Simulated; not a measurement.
## Sensitivity of the G0W0 gap of MgO (4H polytype) (P6_3mc)

Aim: change settings of a G0W0 run on MgO (4H polytype) (P6_3mc) and see what moves.

Method: G0W0 on LDA, plane waves, PAW; PAW set soft_1, in the unnamed code.

The structure was built from a prototype and need not be the compound's stable phase.

### 1. Starting point

It takes space group P6_3mc (No. 186, hexagonal). Conventional cell: a = 3.216 Å, b = 3.216 Å, c = 10.283 Å, α = 90.00°, β = 90.00°, γ = 120.00°. Nearest to Mg lie 4 O at 1.95 to 1.97 Å. Mg has 4 O at 1.95 to 1.96 Å nearest. Nearest to O lie 4 Mg at 1.96 to 1.97 Å. Nearest to O lie 4 Mg at 1.95 Å. Farther neighbours and most contacts between anions are not listed.

The structure was relaxed with LDA. This is not the form that MgO usually takes at ambient conditions. The runs that relaxed it are not among those shown.

### 2. The base run: 6×6×2 mesh, 274 empty bands, screening to 120 eV, PAW set soft_1 files

G0W0 replaces the xc potential by the self-energy, built once from these orbitals. Only a window of levels is corrected, while the sums run over the empty bands that the input names. This step takes PAW set soft_1 files.

Contents of input.yaml:

```yaml
crystal:
  lattice:
    - [3.2156474705, 0.0, 0.0]
    - [-1.6078237353, 2.7848323991, 0.0]
    - [0.0, 0.0, 10.2832698745]
  atoms:
    - { symbol: Mg, position: [0.0, 0.0, -0.0022218417] }
    - { symbol: Mg, position: [0.3333333333, 0.6666666667, 0.2491126581] }
    - { symbol: Mg, position: [0.0, 0.0, 0.4977781583] }
    - { symbol: Mg, position: [0.6666666667, 0.3333333333, 0.7491126581] }
    - { symbol: O, position: [0.0, 0.0, 0.1892272191] }
    - { symbol: O, position: [0.3333333333, 0.6666666667, 0.4388819645] }
    - { symbol: O, position: [0.0, 0.0, 0.6892272191] }
    - { symbol: O, position: [0.6666666667, 0.3333333333, 0.9388819645] }
kpoints:
  mp_grid: { grid: [6, 6, 2] }
hamiltonian:
  xc: lda
  pseudopotentials: { kind: paw, paw: { folder: soft_1 }, xc_functional: pbe }
scf:
  occupations: { method: fixed }
gw:
  n_empty_bands: 274
  ecut_chi: 120.0
  qp_bands: [v2, c2]
  qp_kpoints: band_edges
  screening: { model: contour_deformation }
```

On the command line:

```console
$ dft run input.yaml --threads 4 --pin off --max-ram 17510MiB --backend cpu --events-out ev --progress --plain --runs-dir out
```

Numbers of over 12 decimals in the logs are rounded to 6 here.

The program printed:

```text
Engine: dft, aarch64-unknown-linux-gnu
Pseudopotentials: kind: paw
Pseudopotential: Mg, paw, valence charge 10, recommended cutoff 420 eV (normal), soft_1/Mg.paw
Pseudopotential: O, paw, valence charge 6, recommended cutoff 420 eV (normal), soft_1/O.paw
Functional definition: SPW92
  exchange = slater_x
  correlation = pw_c
Crystal: 8 atoms, lattice volume = 92.087 Å³
Basis set: ecut = 420 eV, 1823 PW (Γ)
Bands: 40, of which v1, the nominal top of the filled ones, is band 32 counted from 1 (31 counted from 0)
Symmetry: 12 space group operations
Space group: P63mc (ITA 186), of the structure as read, at distance tolerance 4.5e-5 Å
k-points: 14 of 72
Non-local potential: Mg, projectors of the file, l = 0: 3, l = 1: 2, l = 2: 1
Non-local potential: O, projectors of the file, l = 0: 2, l = 1: 2, l = 2: 1
PAW form: soft (Blöchl's): semilocal exchange-correlation on the pseudo side does not see the compensation charge
PAW frozen core: Mg, regenerated for the run's functional, and the local potential with it (the file was generated under x = pbe(κ = 0.804, μ = 0.219515), c = pbe(β = 0.066725))
PAW frozen core: O, regenerated for the run's functional, and the local potential with it (the file was generated under x = pbe(κ = 0.804, μ = 0.219515), c = pbe(β = 0.066725))
PAW one-centre angular grid: Mg, 110 points (default); XC on 64 Gauss nodes
PAW one-centre angular grid: O, 110 points (default); XC on 64 Gauss nodes
Initial density: superposition of atomic densities (chi_scale 0.1, normalization cell, long waves kept (reshape's long-wave potential 0.00 eV rms))
Initial wavefunctions: pseudopotential atomic-orbital guess
Functional: x = slater, c = lda
SCF iter   1: F=—  HF=-9839.929460 eV  |F-HF|=—  |Δ(HF+E_count)|=         —  Δρ=6.64e-2  dr2=3.40e0  ethr=3.10e-3  ⟨swp⟩=4.6  Hψ=2092  notcnv=0  defer=79
preconditioner: auto → Resta (q_TF=auto, 2.568 Å⁻¹)  ε∞=3.3  [insulator: Δε(μ)=4.017 eV  Ē_g=14.446 eV  n_scr=38 (ndim 8)  ℏωp=21.9 eV  f_vac=0.000  ε∞_Penn≈3.3]
SCF iter   2: F=—  HF=-9839.187377 eV  |F-HF|=—  |Δ(HF+E_count)|=   7.42e-1  Δρ=3.56e-2  dr2=1.04e0  ethr=3.10e-3  ⟨swp⟩=2.4  Hψ=998  notcnv=0  defer=73
SCF iter   3: F=—  HF=-9838.991077 eV  |F-HF|=—  |Δ(HF+E_count)|=   1.96e-1  Δρ=9.17e-3  dr2=9.06e-2  ethr=1.63e-3  ⟨swp⟩=2.9  Hψ=924  notcnv=0  defer=79
SCF iter   4: F=—  HF=-9838.976224 eV  |F-HF|=—  |Δ(HF+E_count)|=   1.49e-2  Δρ=4.79e-3  dr2=1.49e-2  ethr=1.42e-4  ⟨swp⟩=2.0  Hψ=754  notcnv=0  defer=83
SCF iter   5: F=—  HF=-9838.973413 eV  |F-HF|=—  |Δ(HF+E_count)|=   2.81e-3  Δρ=9.84e-4  dr2=5.58e-4  ethr=2.33e-5  ⟨swp⟩=2.0  Hψ=732  notcnv=0  defer=84
SCF iter   6: F=—  HF=-9838.973826 eV  |F-HF|=—  |Δ(HF+E_count)|=   4.13e-4  Δρ=4.14e-4  dr2=1.17e-4  ethr=8.72e-7  ⟨swp⟩=2.0  Hψ=725  notcnv=0  defer=84
[...]
E_kinetic    = 966.329991
  E_local      = -7756.037300  (includes V_loc(G=0)·N_el)
  E_nonlocal   = 998.851990
  E_hartree    = 2655.257759
  E_xc         = -394.039482
  E_vxc        = -508.302978  (∫ρ·V_xc dr)
  E_paw        = -1723.422776  (= ΣΔE_a)
  E_vpaw       = -347.147582  (= ΣTr[D̂ρ^β])
  E_aug_tail   = 0.002105  (compensation charges beyond the density's cutoff)
  E_ewald      = -4586.905697
  E_core_change = 0.989603  (= ΣΔE_core)
  E_smearing   = -0.000000  (= −TS)
  E_closure    = -0.000000  (closes the sum)
  Σ components = -9838.973807   (vs F -9838.973807, Δ=0.00e0)
--- Band table (eV; the first three rows and the last of 14) ---
  k-point 0: bands = [... 28 lower, 4.3725, 4.4797, 4.4797, 4.6113, 8.3017, 10.6519, 10.7592, 13.3453, ... 4 higher]
  k-point 1: bands = [... 28 lower, 4.4453, 4.4453, 4.4453, 4.4453, 9.1441, 9.1441, 12.2688, 12.2688, ... 4 higher]
  k-point 2: bands = [... 28 lower, 4.2568, 4.2715, 4.4653, 4.5495, 9.4860, 11.1724, 11.3271, 13.7028, ... 4 higher]
  k-point 13: bands = [... 28 lower, 4.0130, 4.0130, 4.0663, 4.0663, 12.5470, 12.5470, 13.1681, 13.1681, ... 4 higher]
--- G₀W₀: contour deformation, 6 samples at zero and on the imaginary axis and 2 off it, 72 q-points, 274 empty bands' worth ---
  eigenvalues of the whole cell's RPA ε∞ on this k-mesh (on a slab, of 1 + 4πα/V) = 2.9274, 2.9274, 2.9622; static W/v taken at q = 0 is 0.340444
  gw.qp_kpoints: band_edges: 13 of 14 stored k-points solved, in 1 pass; an edge of the gap read off the rows below is read off those points alone
    valence top: of the k-points left out ik 13 came nearest to being solved in a further pass, in band 32 (counted from 1, as in the quasiparticle table): it holds the edge there only if its correction is more favourable than any solved in that band by at least 0.545 eV; those differ by 0.084 eV
    conduction bottom: of the k-points left out ik 13 came nearest to being solved in a further pass, in band 33 (counted from 1, as in the quasiparticle table): it holds the edge there only if its correction is more favourable than any solved in that band by at least 4.245 eV; those differ by 0.296 eV
    ik  band        ε_KS         Σx   Σc(E_QP)       V_xc       Z   E_QP_lin       E_QP  E_QP is
     0    31      4.4797   -25.7866     4.3941   -20.2625  0.7639     3.3310     3.3497  root
     0    32      4.6113   -25.8559     4.3670   -20.3798  0.7644     3.4846     3.5023  root
     0    33      8.3017    -7.8322    -3.3107   -12.2311  0.8402     9.3992     9.3900  root
     0    34     10.6519    -9.3072    -3.4837   -14.1301  0.8200    12.0101    11.9911  root
     1    31      4.4453   -25.7913     4.4121   -20.2396  0.7636     3.2864     3.3056  root
     1    32      4.4453   -25.7913     4.4121   -20.2396  0.7636     3.2864     3.3056  root
     1    33      9.1441    -9.1078    -3.1915   -13.4663  0.8304    10.3225    10.3111  root
     1    34      9.1441    -9.1078    -3.1915   -13.4663  0.8304    10.3225    10.3111  root
[...]
12    31      3.9959   -25.3362     4.4897   -19.6133  0.7610     2.7380     2.7627  root
    12    32      4.3148   -25.8502     4.4561   -20.2209  0.7624     3.1208     3.1418  root
    12    33     12.5573    -5.7027    -4.0079   -11.0024  0.8194    13.8707    13.8491  root
    12    34     12.5573    -5.7027    -4.0079   -11.0024  0.8194    13.8707    13.8491  root
[key lines of the parts left out:]
SCF converged after 9 iterations
Free energy (F): -9838.973807 eV
Fermi energy:    4.611325 eV
```

Run time: 3.3 min. Hardware: 4 threads of Arm Neoverse V1, shared host; peak memory 1.4 GiB.

Numbers from this step:

| Item | Value |
| --- | --- |
| bands summed | 306 |
| RPA ε∞ on this mesh (eigenvalues) | 2.927, 2.927, 2.962 |
| plane waves in the screening matrix | 265 |
| q-points in the mesh | 72 |
| G0W0 gap on the mesh | 5.888 eV |
| k of the valence top | 0, 0, 0 |
| k of the conduction bottom | 0, 0, 0 |
| starting gap on the mesh | 3.690 eV |
| Z at the valence top | 0.7644 |
| Z at the conduction bottom | 0.8402 |
| least direct G0W0 gap on the computed points | 5.888 eV |

The gap on the mesh goes from 3.69 eV to 5.89 eV, a correction of +2.20 eV. Between the two edge states, bare exchange in place of the xc potential would open the gap by 9.87 eV, and correlation takes back 7.68 eV.

### 3. Variant: accuracy level

Changes to input.yaml since step 2:

```diff
@@ -22,4 +22,4 @@
 gw:
-  n_empty_bands: 274
-  ecut_chi: 120.0
+  n_empty_bands: 209
+  ecut_chi: 100
   qp_bands: [v2, c2]
@@ -27 +27,2 @@
   screening: { model: contour_deformation }
+accuracy: high
```

The program printed:

```text
[...]
Crystal: 8 atoms, lattice volume = 92.087 Å³
Basis set: ecut = 420 eV, 1823 PW (Γ)
Bands: 40, of which v1, the nominal top of the filled ones, is band 32 counted from 1 (31 counted from 0)
Symmetry: 12 space group operations
[...]
k-points: 14 of 72
[...]
SCF iter   1: F=—  HF=-9839.929460 eV  |F-HF|=—  |Δ(HF+E_count)|=         —  Δρ=6.64e-2  dr2=3.40e0  ethr=3.10e-3  ⟨swp⟩=4.6  Hψ=2092  notcnv=0  defer=79
[...]
SCF iter   9: F=-9838.973808 eV  HF=-9838.973808 eV  |F-HF|=2.73e-11  |Δ(HF+E_count)|=   4.68e-8  Δρ=2.40e-6  dr2=4.77e-9  ethr=1.56e-10  ⟨swp⟩=9.1  Hψ=2136  notcnv=0
SCF 1 converged in 9 iterations: F = -9838.973808 eV  dr2 = 4.77e-9
[...]
NSCF: frozen V_eff on 14 k-points
G₀W₀ screening: q 1/14
[... further progress lines ...]
SCF converged after 9 iterations
Free energy (F): -9838.973808 eV
[...]
Internal energy: -9838.973808 eV  (E = F + TS)
E sigma→0 (E₀):  -9838.973808 eV
Fermi energy:    4.611325 eV
[...]
--- Band table (eV; the first three rows and the last of 14) ---
  k-point 0: bands = [... 28 lower, 4.3725, 4.4797, 4.4797, 4.6113, 8.3017, 10.6519, 10.7592, 13.3453, ... 4 higher]
  k-point 1: bands = [... 28 lower, 4.4453, 4.4453, 4.4453, 4.4453, 9.1441, 9.1441, 12.2688, 12.2688, ... 4 higher]
  k-point 2: bands = [... 28 lower, 4.2568, 4.2715, 4.4653, 4.5495, 9.4860, 11.1724, 11.3271, 13.7028, ... 4 higher]
  k-point 13: bands = [... 28 lower, 4.0130, 4.0130, 4.0663, 4.0663, 12.5470, 12.5470, 13.1681, 13.1681, ... 4 higher]
[...]
bands read: the sum over 241 bands ends inside a degenerate multiplet in 7 slots, whose members it reads at an even weight; the widest, k=1: bands 239 to 242 (counted from 1) at 3/4 each
[...]
0    31      4.4797   -25.7866     4.4710   -20.2625  0.7654     3.4106     3.4266  root
     0    32      4.6113   -25.8559     4.4442   -20.3798  0.7660     3.5644     3.5795  root
     0    33      8.3017    -7.8322    -3.3071   -12.2311  0.8409     9.4029     9.3936  root
     0    34     10.6519    -9.3072    -3.4537   -14.1301  0.8207    12.0410    12.0211  root
     1    31      4.4453   -25.7913     4.4889   -20.2396  0.7651     3.3660     3.3825  root
     1    32      4.4453   -25.7913     4.4889   -20.2396  0.7651     3.3660     3.3825  root
     1    33      9.1441    -9.1078    -3.1730   -13.4663  0.8312    10.3414    10.3297  root
     1    34      9.1441    -9.1078    -3.1730   -13.4663  0.8312    10.3414    10.3297  root
[...]
12    31      3.9959   -25.3362     4.5613   -19.6133  0.7625     2.8129     2.8344  root
    12    32      4.3148   -25.8502     4.5324   -20.2209  0.7639     3.2000     3.2181  root
    12    33     12.5573    -5.7027    -3.9760   -11.0024  0.8196    13.9042    13.8810  root
    12    34     12.5573    -5.7027    -3.9760   -11.0024  0.8196    13.9042    13.8810  root
```

The job ended after 2 min (4 threads; peak memory 1 GiB; 7.8 min of CPU time).

The G0W0 gap on the mesh is 5.814 eV.

Against the base:

```
              setting   base  variant
          empty bands    274      209
screening cutoff (eV)  120.0      100
             accuracy      -     high
```

```
                                    quantity  variant   base
                    starting gap on the mesh    3.690  3.690
                        G0W0 gap on the mesh    5.814  5.888
least direct G0W0 gap on the computed points    5.814  5.888
                        Z at the valence top    0.766  0.764
                  Z at the conduction bottom    0.841  0.840
```

### 4. Variant: other PAW set

This step: G0W0 on LDA, plane waves, PAW.

Changes to input.yaml since step 3:

```diff
@@ -18,3 +18,3 @@
   xc: lda
-  pseudopotentials: { kind: paw, paw: { folder: soft_1 }, xc_functional: pbe }
+  pseudopotentials: { kind: paw, source: jth }
 scf:
@@ -27,2 +27 @@
   screening: { model: contour_deformation }
-accuracy: high
```

The program printed:

```text
Warning: <dir> the checks of this Mg dataset prove no rule for summing its radial tables, as where they were carried onto another mesh than they were made on, and Gregory's rule is taken, under which a leading mesh point left out moves its sums only by what lay on the interval it spanned. That does not make them correct, and they differ from Quantum ESPRESSO's on this file; a re-export a fraction of a mesh step off can move them. hamiltonian.pseudopotentials.radial_quadrature: simpson_from_first_knot sums it by `pw.x`'s rule; on a PAW file no value gives `pw.x`'s numbers. What more to know: hamiltonian.pseudopotentials.radial_quadrature, in the input reference
Warning: <dir> the checks of this O dataset prove no rule for summing its radial tables, as where they were carried onto another mesh than they were made on, and Gregory's rule is taken, under which a leading mesh point left out moves its sums only by what lay on the interval it spanned. That does not make them correct, and they differ from Quantum ESPRESSO's on this file; a re-export a fraction of a mesh step off can move them. hamiltonian.pseudopotentials.radial_quadrature: simpson_from_first_knot sums it by `pw.x`'s rule; on a PAW file no value gives `pw.x`'s numbers. What more to know: hamiltonian.pseudopotentials.radial_quadrature, in the input reference
[...]
Crystal: 8 atoms, lattice volume = 92.087 Å³
Basis set: ecut = 1380 eV, 10719 PW (Γ)
Bands: 40, of which v1, the nominal top of the filled ones, is band 32 counted from 1 (31 counted from 0)
Symmetry: 12 space group operations
[...]
k-points: 14 of 72
[...]
G₀W₀ screening: q 1/14
[... further progress lines ...]
SCF converged after 9 iterations
Free energy (F): -9835.383967 eV
[...]
Internal energy: -9835.383967 eV  (E = F + TS)
E sigma→0 (E₀):  -9835.383967 eV
Fermi energy:    5.369514 eV
[...]
--- Band table (eV; the first three rows and the last of 14) ---
  k-point 0: bands = [... 28 lower, 5.1314, 5.2379, 5.2379, 5.3695, 9.0565, 11.4107, 11.5177, 14.1023, ... 4 higher]
  k-point 1: bands = [... 28 lower, 5.2036, 5.2036, 5.2036, 5.2036, 9.9009, 9.9009, 13.0277, 13.0277, ... 4 higher]
  k-point 2: bands = [... 28 lower, 5.0169, 5.0312, 5.2244, 5.3085, 10.2435, 11.9313, 12.0860, 14.4582, ... 4 higher]
  k-point 13: bands = [... 28 lower, 4.7740, 4.7740, 4.8279, 4.8279, 13.2943, 13.2943, 13.9180, 13.9180, ... 4 higher]
[...]
0    31      5.2379   -25.7812     4.4707   -20.3116  0.7646     4.2244     4.2390  root
     0    32      5.3695   -25.8524     4.4445   -20.4288  0.7652     4.3767     4.3904  root
     0    33      9.0565    -7.8407    -3.2698   -12.2417  0.8400    10.1979    10.1877  root
     0    34     11.4107    -9.3107    -3.4236   -14.1441  0.8198    12.8421    12.8205  root
     1    31      5.2036   -25.7881     4.4891   -20.2886  0.7643     4.1782     4.1932  root
     1    32      5.2036   -25.7881     4.4891   -20.2886  0.7643     4.1782     4.1932  root
     1    33      9.9009    -9.1174    -3.1383   -13.4814  0.8303    11.1395    11.1266  root
     1    34      9.9009    -9.1174    -3.1383   -13.4814  0.8303    11.1395    11.1266  root
[...]
12    31      4.7578   -25.3560     4.5683   -19.6537  0.7616     3.6030     3.6239  root
    12    32      5.0759   -25.8669     4.5392   -20.2622  0.7631     3.9933     4.0105  root
    12    33     13.3048    -5.6576    -3.9859   -11.0778  0.8183    14.7667    14.7391  root
    12    34     13.3048    -5.6576    -3.9859   -11.0778  0.8183    14.7667    14.7391  root
```

The job ended after 5.3 min (4 threads; peak memory 2.9 GiB; 21 min of CPU time).

The G0W0 gap on the mesh is 5.797 eV.

Against the base:

```
              setting            base  variant
                files  PAW set soft_1  JTH PAW
          empty bands             274      209
screening cutoff (eV)           120.0      100
```

```
                                    quantity  variant   base
                    starting gap on the mesh    3.687  3.690
                        G0W0 gap on the mesh    5.797  5.888
least direct G0W0 gap on the computed points    5.797  5.888
                        Z at the valence top    0.765  0.764
                  Z at the conduction bottom    0.840  0.840
```

### 5. Outcome

- base: 5.89 eV, 3.3 min
- accuracy level: 5.81 eV, 2 min
- other PAW set: 5.80 eV, 5.3 min

What this shows: Accuracy level: the gap moves by −0.07 eV. The variant differs from the base in empty bands, screening cutoff and accuracy together, so the change can't be laid to one of them. Other PAW set: the gap moves by −0.09 eV (the plane-wave cutoff goes from 420 to 1380 eV). The variant differs from the base in files, empty bands and screening cutoff together, so the change can't be laid to one of them. All runs here use a coarse mesh and modest cutoffs; they test settings and are not final values.

[Paths, hosts, dates, memory and timing lines, banners, echoed tables and standing remarks are left out of the program output.]

[Logs are printed without paths, hosts, clocks, repeated set-up lines and the standing remarks that a program may print on its own settings, such as how far it seeks lower states.]

[Runs of the session that timed out or met a known fault of the program may be left out.]

[Cells called generated may have been cut or substituted from an entry of the Crystallography Open Database or the Materials Project.]

[Hosts, paths, dates, database ids (printed as entryN), source tags and the programs' standing remarks are cut or masked in the printed files.]
